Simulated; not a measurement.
# Offsets and T(E) for CdSe/CdS, part 3 of 4

Aim: the band alignment of CdSe/CdS and what a thin layer of the second crystal passes. The lead is CdSe wurtzite(0001) and the layer set into it CdS wurtzite(0001), on a common net of side 4.295 Å (-2.2 % and +2.3 % against typed lattice constants near PBE's). Layer spacings come from each crystal relaxed along the normal on that net, and the joins take bond lengths estimated from both crystals. The first steps treat the bulk crystals alone. r2SCAN has lattice constants of its own, so the true strain differs.

r2SCAN DFT, plane waves, PAW files (the session's first sound run).

So far. Step 3 (The bulk crystal and its band edges, strain -0.0216 …): The searched edges give 1.09 eV, as on the mesh. Step 5 (Band edges, strain 0.0226, crystal CdS wurtzite(0001)): The searched edges give 1.51 eV, as on the mesh.

### 8. Aligning the bands

This step: Band offsets by the line-up of averaged potentials, r2SCAN DFT, plane waves, PAW files.

The middles of both crystals in the thickest stack are taken as bulk-like. The averaged potential there ties each bulk run's band edges to one scale.

align.yaml

```yaml
offset:
  left: { bulk: { run: CdSe.run }, window: [7.701, 17.189], period: 7.1456 }
  right: { bulk: { run: CdS.run }, window: [30.164, 36.728], period: 6.5637 }
  interface: { run: b8.run, axis: 3 }
```

Started as:

```bash
> dft align-bands align.yaml -- --threads 8 --pin off
```

Numbers of over 12 decimals in the logs are rounded to 6 here.

What it wrote:

```text
valence offset -0.482 eV, conduction offset -0.057 eV (right less left)
  left: levels by r2scan on the potential of r2scan; from 7.70 to 17.19 Å its average varies by 0.1930 eV and climbs by -0.1930; the bulk's density to 0.00 %
  right: levels by r2scan on the potential of r2scan; from 30.16 to 36.73 Å its average varies by 0.3084 eV and climbs by +0.3084; the bulk's density to 0.00 %
  line-up -0.7174 eV
  of the cell's run: the potential's macroscopic average varies by 0.1930 eV from 7.701 to 17.189 Å, more than 0.03 eV: the crystal is too thin there to have an interior, or the window reaches out of it, or the period is not the layers'; the potential's macroscopic average varies by 0.3084 eV from 30.164 to 36.728 Å, more than 0.03 eV: the crystal is too thin there to have an interior, or the window reaches out of it, or the period is not the layers'
```

The job ended after 10 s (8 threads of Arm Neoverse V2, shared host).

Numbers from this step:

```yaml
valence_band_offset: -0.4818 eV
conduction_band_offset: -0.05676 eV
line_up_of_the_mean_potentials: -0.7174 eV
climb_of_the_potential_across_the_left_window: -0.1930 eV
climb_of_the_potential_across_the_right_window: 0.3084 eV
```

The valence offset is -0.48 eV. The program warns that the averaged potential varies by up to 0.31 eV inside a window, over its limit of 0.03 eV, so these middles are not quite bulk-like. The climbs have opposite signs, a built-in field, so the offset depends on where the windows lie. By hand: the valence edge lies +0.381 eV from the mean potential in the first crystal and +0.617 eV in the second, and the means differ by -0.717 eV across the join, so the offset is (+0.617) − (+0.381) + (-0.717) = -0.482 eV.

### 9. The alignment as a diagram

This step: Band alignment, r2SCAN DFT, plane waves, PAW files.

No new run: the edges on one scale.

The band alignment (eV, zero at the valence edge of the left side):

```csv
,conduction bottom,valence top
CdSe (r2SCAN),1.09,0.00
CdS (r2SCAN),1.03,-0.48
```

### 10. Relaxing the interfaces

This step: r2SCAN DFT, plane waves, PAW files.

The stack is relaxed at a fixed cell, since the spacings at the joins were only estimated. The total length stays as laid. The atoms in the middle of the lead are held.

input.yaml

```yaml
crystal:
  lattice:
    - [4.295, 0.0, 0.0]
    - [-2.1475, 3.7195791093, 0.0]
    - [0.0, 0.0, 41.709832358]
  atoms:
    - { symbol: Se, position: [0.3333333333, 0.6666666667, 0.0] }
    - { symbol: Cd, position: [0.6666666667, 0.3333333333, 0.0220197795] }
    - { symbol: Se, position: [0.6666666667, 0.3333333333, 0.0856584339] }
    - { symbol: Cd, position: [0.3333333333, 0.6666666667, 0.1076782134] }
    - { symbol: Se, position: [0.3333333333, 0.6666666667, 0.1713168679] }
    - { symbol: Cd, position: [0.6666666667, 0.3333333333, 0.1933366474] }
    - { symbol: Se, position: [0.6666666667, 0.3333333333, 0.2569753018] }
    - { symbol: Cd, position: [0.3333333333, 0.6666666667, 0.2789950813] }
    - { symbol: Se, position: [0.3333333333, 0.6666666667, 0.3426337358] }
    - { symbol: Cd, position: [0.6666666667, 0.3333333333, 0.3646535152] }
    - { symbol: Se, position: [0.6666666667, 0.3333333333, 0.4282921697] }
    - { symbol: Cd, position: [0.3333333333, 0.6666666667, 0.4503119492] }
    - { symbol: Se, position: [0.3333333333, 0.6666666667, 0.5139506036] }
    - { symbol: Cd, position: [0.6666666667, 0.3333333333, 0.5359703831] }
    - { symbol: Se, position: [0.6666666667, 0.3333333333, 0.5996090376] }
    - { symbol: Cd, position: [0.3333333333, 0.6666666667, 0.6216288171] }
    - { symbol: S, position: [0.3333333333, 0.6666666667, 0.6824159022] }
    - { symbol: Cd, position: [0.6666666667, 0.3333333333, 0.6995672441] }
    - { symbol: S, position: [0.6666666667, 0.3333333333, 0.7610990343] }
    - { symbol: Cd, position: [0.3333333333, 0.6666666667, 0.7782503762] }
    - { symbol: S, position: [0.3333333333, 0.6666666667, 0.8397821665] }
    - { symbol: Cd, position: [0.6666666667, 0.3333333333, 0.8569335084] }
    - { symbol: S, position: [0.6666666667, 0.3333333333, 0.9184652986] }
    - { symbol: Cd, position: [0.3333333333, 0.6666666667, 0.9356166405] }
kpoints:
  mp_grid: { grid: [8, 8, 1] }
scf:
  occupations: { method: fixed }
  max_iter: 120
hamiltonian:
  xc: r2scan
output:
  eigenvalues: false
  forces: true
relax:
  f_tol: 0.03
  max_steps: 40
  constraints: [{ sites: [4, 5, 6, 7, 8, 9, 10, 11] }]
```

Started as:

```bash
> dft run input.yaml --threads 8 --pin off --max-ram 16384MiB --backend cpu --events-out ev --progress --plain --runs-dir out
```

What it wrote:

```text
settings of this run that can trade accuracy for cost: output.eigenvalues: false. Do not mix this run's numbers with those of runs without the same settings; the input reference describes each key
[...]
Crystal: 24 atoms, lattice volume = 666.339 Å³
Basis set: ecut = 500 eV, 16947 PW (Γ), exchange–correlation on 128×128×1280 points (64 copies of the dense FFT grid, shifted against one another)
Bands: 236, of which v1, the nominal top of the filled ones, is band 196 counted from 1 (195 counted from 0)
Symmetry: 6 space group operations
[...]
k-points: 10 of 64 (time reversal used)
[...]
SCF iter   1: F=—  HF=-146684.894666 eV  |F-HF|=—  |Δ(HF+E_count)|=         —  Δρ=5.42e-3  dr2=1.33e-1  dr2_τ=1.83e-1  ethr=1.77e-3  ⟨swp⟩=5.0  Hψ=6587  notcnv=0  defer=372
[...]
SCF iter   6: F=-146685.004038 eV  HF=-146685.004038 eV  |F-HF|=4.57e-7  |Δ(HF+E_count)|=   3.39e-5  Δρ=2.18e-5  dr2=2.97e-6  dr2_τ=1.24e-7  ethr=5.74e-9  ⟨swp⟩=4.0  Hψ=5712  notcnv=0
SCF 1 converged in 6 iterations: F = -146685.004038 eV  dr2 = 2.97e-6
[...]
relax step   1: F+E_penalty+E_count = -146685.00403805 eV  Δ(F+E_penalty+E_count) = +0.000e0 eV  max|allowed force component| = 1.223e-1 eV/Å  Δτ_max = 0.0000 Å  (6 SCF iters, dr2 threshold 2.25e-5 eV, accepted)
[...]
SCF iter   7: F=-146685.007770 eV  HF=-146685.007770 eV  |F-HF|=5.66e-8  |Δ(HF+E_count)|=   6.22e-8  Δρ=3.55e-6  dr2=1.15e-7  dr2_τ=5.40e-9  ethr=2.38e-10  ⟨swp⟩=4.0  Hψ=6483  notcnv=0
SCF 2 converged in 7 iterations: F = -146685.007770 eV  dr2 = 1.15e-7
relax step   2: F+E_penalty+E_count = -146685.00777037 eV  Δ(F+E_penalty+E_count) = -3.732e-3 eV  max|allowed force component| = 7.022e-2 eV/Å  Δτ_max = 0.0368 Å  (7 SCF iters, dr2 threshold 9.35e-7 eV, accepted)
SCF iter   1: F=—  HF=-146684.989315 eV  |F-HF|=—  |Δ(HF+E_count)|=         —  Δρ=5.24e-4  dr2=1.87e-3  dr2_τ=3.75e-2  ethr=5.46e-6  ⟨swp⟩=4.9  Hψ=4743  notcnv=0  defer=380
[...]
SCF iter   7: F=-146685.008672 eV  HF=-146685.008672 eV  |F-HF|=5.82e-9  |Δ(HF+E_count)|=   1.02e-8  Δρ=9.88e-7  dr2=1.33e-8  dr2_τ=2.73e-10  ethr=2.55e-11  ⟨swp⟩=4.0  Hψ=7180  notcnv=0
SCF 3 converged in 7 iterations: F = -146685.008672 eV  dr2 = 1.33e-8
relax step   3: F+E_penalty+E_count = -146685.00867201 eV  Δ(F+E_penalty+E_count) = -9.016e-4 eV  max|allowed force component| = 5.388e-3 eV/Å  Δτ_max = 0.0110 Å  (7 SCF iters, accepted)
[...]
SCF iter   2: F=-146685.008672 eV  HF=-146685.008672 eV  |F-HF|=2.91e-10  |Δ(HF+E_count)|=  7.86e-10  Δρ=5.41e-7  dr2=3.14e-9  dr2_τ=8.98e-11  ethr=3.39e-12  ⟨swp⟩=3.0  Hψ=5072  notcnv=0
SCF 4 converged in 2 iterations: F = -146685.008672 eV  dr2 = 3.14e-9
SCF converged after 2 iterations
Free energy (F): -146685.008672 eV
[...]
Internal energy: -146685.008672 eV  (E = F + TS)
E sigma→0 (E₀):  -146685.008672 eV
Fermi energy:    6.857309 eV
[...]
--- Forces (eV/Å), atoms counted from 1 ---
  atom   1  Se    -0.00000000     0.00000000    -0.00385130
  atom   2  Cd     0.00000000    -0.00000000     0.00372558
  atom   3  Se     0.00000000    -0.00000000    -0.00404216
  atom   4  Cd    -0.00000000     0.00000000     0.00450459
  atom   5  Se    -0.00000000     0.00000000     0.02119364
  atom   6  Cd     0.00000000    -0.00000000    -0.04028473
  atom   7  Se     0.00000000    -0.00000000     0.04009520
  atom   8  Cd    -0.00000000     0.00000000    -0.04010665
  atom   9  Se    -0.00000000     0.00000000     0.04000244
  atom  10  Cd     0.00000000    -0.00000000    -0.04005724
  atom  11  Se     0.00000000    -0.00000000     0.04113520
  atom  12  Cd    -0.00000000     0.00000000    -0.02614770
  atom  13  Se    -0.00000000     0.00000000    -0.00244901
  atom  14  Cd     0.00000000    -0.00000000     0.00456613
  atom  15  Se     0.00000000    -0.00000000    -0.00287906
  atom  16  Cd    -0.00000000     0.00000000     0.00409821
  atom  17  S     -0.00000000     0.00000000    -0.00441528
  atom  18  Cd     0.00000000    -0.00000000     0.00173793
  atom  19  S      0.00000000    -0.00000000    -0.00183392
  atom  20  Cd    -0.00000000     0.00000000     0.00226271
  atom  21  S     -0.00000000     0.00000000    -0.00281756
  atom  22  Cd     0.00000000    -0.00000000     0.00256729
  atom  23  S      0.00000000    -0.00000000     0.00539339
  atom  24  Cd    -0.00000000     0.00000000    -0.00239553
  max |Σ_I F_I| component: 2.17e-6 eV/Å
--- Relaxed structure (3 steps of the walk, 3 accepted, 0 SCFs on fresh bases) ---
  F+E_penalty+E_count = -146685.00867201 eV   max|allowed force component| = 5.388e-3 eV/Å
  atoms:
    - { symbol: Se, position: [0.333333, 0.666667, 0.000232416] }
    - { symbol: Cd, position: [0.666667, 0.333333, 0.022001] }
    - { symbol: Se, position: [0.666667, 0.333333, 0.085758] }
    - { symbol: Cd, position: [0.333333, 0.666667, 0.107566] }
    - { symbol: Se, position: [0.333333, 0.666667, 0.171317] }
    - { symbol: Cd, position: [0.666667, 0.333333, 0.193337] }
    - { symbol: Se, position: [0.666667, 0.333333, 0.256975] }
    - { symbol: Cd, position: [0.333333, 0.666667, 0.278995] }
    - { symbol: Se, position: [0.333333, 0.666667, 0.342634] }
    - { symbol: Cd, position: [0.666667, 0.333333, 0.364654] }
    - { symbol: Se, position: [0.666667, 0.333333, 0.428292] }
    - { symbol: Cd, position: [0.333333, 0.666667, 0.4503119492] }
    - { symbol: Se, position: [0.333333, 0.666667, 0.514025] }
    - { symbol: Cd, position: [0.666667, 0.333333, 0.535819] }
    - { symbol: Se, position: [0.666667, 0.333333, 0.599559] }
    - { symbol: Cd, position: [0.333333, 0.666667, 0.621404] }
    - { symbol: S, position: [0.333333, 0.666667, 0.682540] }
    - { symbol: Cd, position: [0.666667, 0.333333, 0.700117] }
    - { symbol: S, position: [0.666667, 0.333333, 0.761322] }
    - { symbol: Cd, position: [0.333333, 0.666667, 0.778835] }
    - { symbol: S, position: [0.333333, 0.666667, 0.840051] }
    - { symbol: Cd, position: [0.666667, 0.333333, 0.857561] }
    - { symbol: S, position: [0.666667, 0.333333, 0.918778] }
    - { symbol: Cd, position: [0.333333, 0.666667, 0.936352] }
[...]
```

Wall time 1.7 min (8 threads); peak memory 7.4 GiB; 14 min of CPU time.

Relaxation path:

```csv
step,energy less that of the first step (eV),largest force component (eV/Å)
1,0.0000,0.1223
2,-0.0037,0.0702
3,-0.0046,0.0054
```

The run keeps the 6 symmetry operations that it works with, so distortions that break them were not tested.

The atoms that moved most (Å):

| atom | dx | dy | dz | length |
| --- | --- | --- | --- | --- |
| Cd24 | 0.000 | 0.000 | 0.031 | 0.031 |
| Cd22 | 0.000 | 0.000 | 0.026 | 0.026 |
| Cd20 | 0.000 | 0.000 | 0.024 | 0.024 |
| Cd18 | 0.000 | 0.000 | 0.023 | 0.023 |
| S23 | 0.000 | 0.000 | 0.013 | 0.013 |
| S21 | 0.000 | 0.000 | 0.011 | 0.011 |
| Se1 | 0.000 | 0.000 | 0.010 | 0.010 |
| Cd16 | 0.000 | 0.000 | -0.009 | 0.009 |

Numbers from this step:

- free energy: -146685.0087 eV
- Fermi energy: 6.857 eV

The largest force component on a free atom ends at 0.0054 eV/Å.

### 11. T(E) with relaxed joins

This step: r2SCAN DFT, plane waves, PAW files; ballistic transmission by layer matching, the first crystal as both leads.

T(E) again on the relaxed positions.

input.yaml

```yaml
crystal:
  lattice:
    - [4.295, 0.0, 0.0]
    - [-2.1475, 3.7195791093, 0.0]
    - [0.0, 0.0, 41.709832358]
  atoms:
    - { symbol: Se, position: [0.3333333333, 0.6666666667, 0.0002324155] }
    - { symbol: Cd, position: [0.6666666667, 0.3333333333, 0.0220009385] }
    - { symbol: Se, position: [0.6666666667, 0.3333333333, 0.0857580633] }
    - { symbol: Cd, position: [0.3333333333, 0.6666666667, 0.1075664963] }
    - { symbol: Se, position: [0.3333333333, 0.6666666667, 0.1713168679] }
    - { symbol: Cd, position: [0.6666666667, 0.3333333333, 0.1933366474] }
    - { symbol: Se, position: [0.6666666667, 0.3333333333, 0.2569753018] }
    - { symbol: Cd, position: [0.3333333333, 0.6666666667, 0.2789950813] }
    - { symbol: Se, position: [0.3333333333, 0.6666666667, 0.3426337358] }
    - { symbol: Cd, position: [0.6666666667, 0.3333333333, 0.3646535152] }
    - { symbol: Se, position: [0.6666666667, 0.3333333333, 0.4282921697] }
    - { symbol: Cd, position: [0.3333333333, 0.6666666667, 0.4503119492] }
    - { symbol: Se, position: [0.3333333333, 0.6666666667, 0.514024713] }
    - { symbol: Cd, position: [0.6666666667, 0.3333333333, 0.5358187573] }
    - { symbol: Se, position: [0.6666666667, 0.3333333333, 0.5995591445] }
    - { symbol: Cd, position: [0.3333333333, 0.6666666667, 0.6214043466] }
    - { symbol: S, position: [0.3333333333, 0.6666666667, 0.6825401468] }
    - { symbol: Cd, position: [0.6666666667, 0.3333333333, 0.7001168665] }
    - { symbol: S, position: [0.6666666667, 0.3333333333, 0.7613221778] }
    - { symbol: Cd, position: [0.3333333333, 0.6666666667, 0.7788346166] }
    - { symbol: S, position: [0.3333333333, 0.6666666667, 0.8400506163] }
    - { symbol: Cd, position: [0.6666666667, 0.3333333333, 0.8575612157] }
    - { symbol: S, position: [0.6666666667, 0.3333333333, 0.9187777682] }
    - { symbol: Cd, position: [0.3333333333, 0.6666666667, 0.9363519999] }
kpoints:
  mp_grid: { grid: [8, 8, 1] }
scf:
  occupations: { method: fermi_dirac, width: 0.02585 }
  max_iter: 120
hamiltonian:
  xc: r2scan
output:
  eigenvalues: true
  transmission:
    leads: [[6, 10]]
    kpoints: [[0.0, 0.0]]
    e_range: [-2.04, 2.56]
    de: 0.06
  write_potential: true
  write_density: true
  volumetric_format: npy
checkpoint:
  write: relaxed.run
  compress: false
  write_wavefunctions: false
```

What it wrote:

```text
[...]
Crystal: 24 atoms, lattice volume = 666.339 Å³
Basis set: ecut = 500 eV, 16947 PW (Γ), exchange–correlation on 128×128×1280 points (64 copies of the dense FFT grid, shifted against one another)
Bands: 236, of which v1, the nominal top of the filled ones, is band 196 counted from 1 (195 counted from 0)
Symmetry: 6 space group operations
[...]
k-points: 10 of 64 (time reversal used)
[...]
SCF iter   1: F=—  HF=-146684.898027 eV  |F-HF|=—  |Δ(HF+E_count)|=         —  Δρ=5.43e-3  dr2=1.25e-1  dr2_τ=1.84e-1  ethr=1.77e-3  ⟨swp⟩=6.0  Hψ=8326  notcnv=0  defer=35
[...]
SCF iter   8: F=-146685.008672 eV  HF=-146685.008672 eV  |F-HF|=4.66e-9  |Δ(HF+E_count)|=   1.61e-7  Δρ=1.38e-6  dr2=2.41e-8  dr2_τ=7.89e-10  ethr=2.55e-11  ⟨swp⟩=9.5  Hψ=9620  notcnv=0
SCF 1 converged in 8 iterations: F = -146685.008672 eV  dr2 = 2.41e-8
[...]
transmission: 10 of 57 steps passed
transmission: 26 of 57 steps passed
transmission: 42 of 57 steps passed
transmission: 57 of 57 steps passed
SCF converged after 8 iterations
Free energy (F): -146685.008672 eV
[...]
Internal energy: -146685.008672 eV  (E = F + TS)
E sigma→0 (E₀):  -146685.008672 eV
Fermi energy:    7.374391 eV
[...]
--- Band table (eV; the first three rows and the last of 10) ---
  k-point 0: bands = [... 192 lower, 6.7224, 6.7224, 6.8574, 6.8574, 7.8725, 8.4125, 8.4210, 9.0876, ... 36 higher]
  k-point 1: bands = [... 192 lower, 6.4816, 6.5677, 6.5985, 6.7404, 8.6621, 8.9952, 9.0376, 9.5821, ... 36 higher]
  k-point 2: bands = [... 192 lower, 6.1828, 6.2884, 6.3090, 6.4616, 9.6018, 9.7619, 9.8488, 10.0753, ... 36 higher]
  k-point 9: bands = [... 192 lower, 5.4648, 5.5036, 5.6338, 5.6784, 10.8118, 10.8237, 11.0243, 11.0357, ... 36 higher]
--- Transmission ---
  basis      : 163 plane waves across, 57 finite elements along
  points     : 1, as listed
[...]
channels       : 0.000000e0 a spin
[...]
slowest decay  : 0.0821 /Å at (0.0000, 0.0000)
  junction   : crystal 0 to crystal 0, 19.65 to 54.21 Å
    transmission   : 0.000000e0 a spin
[...]
```

Wall time 54 s (8 threads); peak memory 7.9 GiB.

The run converged, but its result is set aside: the leads' potential steps by 125 meV from one period to the next, far too much for a lead.

### 12. Band offsets on the relaxed joins

This step: Band offsets by the line-up of averaged potentials, r2SCAN DFT, plane waves, PAW files.

The spacings at the joins set the interface dipole, so the alignment is repeated on the relaxed stack.

align.yaml

```yaml
offset:
  left: { bulk: { run: CdSe.run }, window: [7.701, 17.189], period: 7.1456 }
  right: { bulk: { run: CdS.run }, window: [30.164, 36.728], period: 6.5637 }
  interface: { run: relaxed.run, axis: 3 }
```

Started as:

```bash
> dft align-bands align.yaml -- --threads 8 --pin off
```

What it wrote:

```text
valence offset -0.427 eV, conduction offset -0.002 eV (right less left)
[...]
line-up -0.6622 eV
[...]
```

Run time: 0.24 s. Hardware: 8 threads.

This step gave:

| Property | Result |
| --- | --- |
| valence-band offset | -0.4265 eV |
| conduction-band offset | -0.001525 eV |
| line-up of the mean potentials | -0.6622 eV |
| climb of the potential across the left window | -0.1562 eV |
| climb of the potential across the right window | 0.1910 eV |

The valence offset is -0.43 eV. The program warns that the averaged potential varies by up to 0.19 eV inside a window, over its limit of 0.03 eV, so these middles are not quite bulk-like. The climbs have opposite signs, a built-in field, so the offset depends on where the windows lie. By hand: the valence edge lies +0.381 eV from the mean potential in the first crystal and +0.617 eV in the second, and the means differ by -0.662 eV across the join, so the offset is (+0.617) − (+0.381) + (-0.662) = -0.427 eV.

[end of part 3 of 4]

[Logs are printed without paths, hosts, clocks, repeated set-up lines and the standing remarks that a program may print on its own settings, such as how far it seeks lower states.]

[Hosts, paths, dates, database ids (printed as entryN), source tags and the programs' standing remarks are cut or masked in the printed files.]
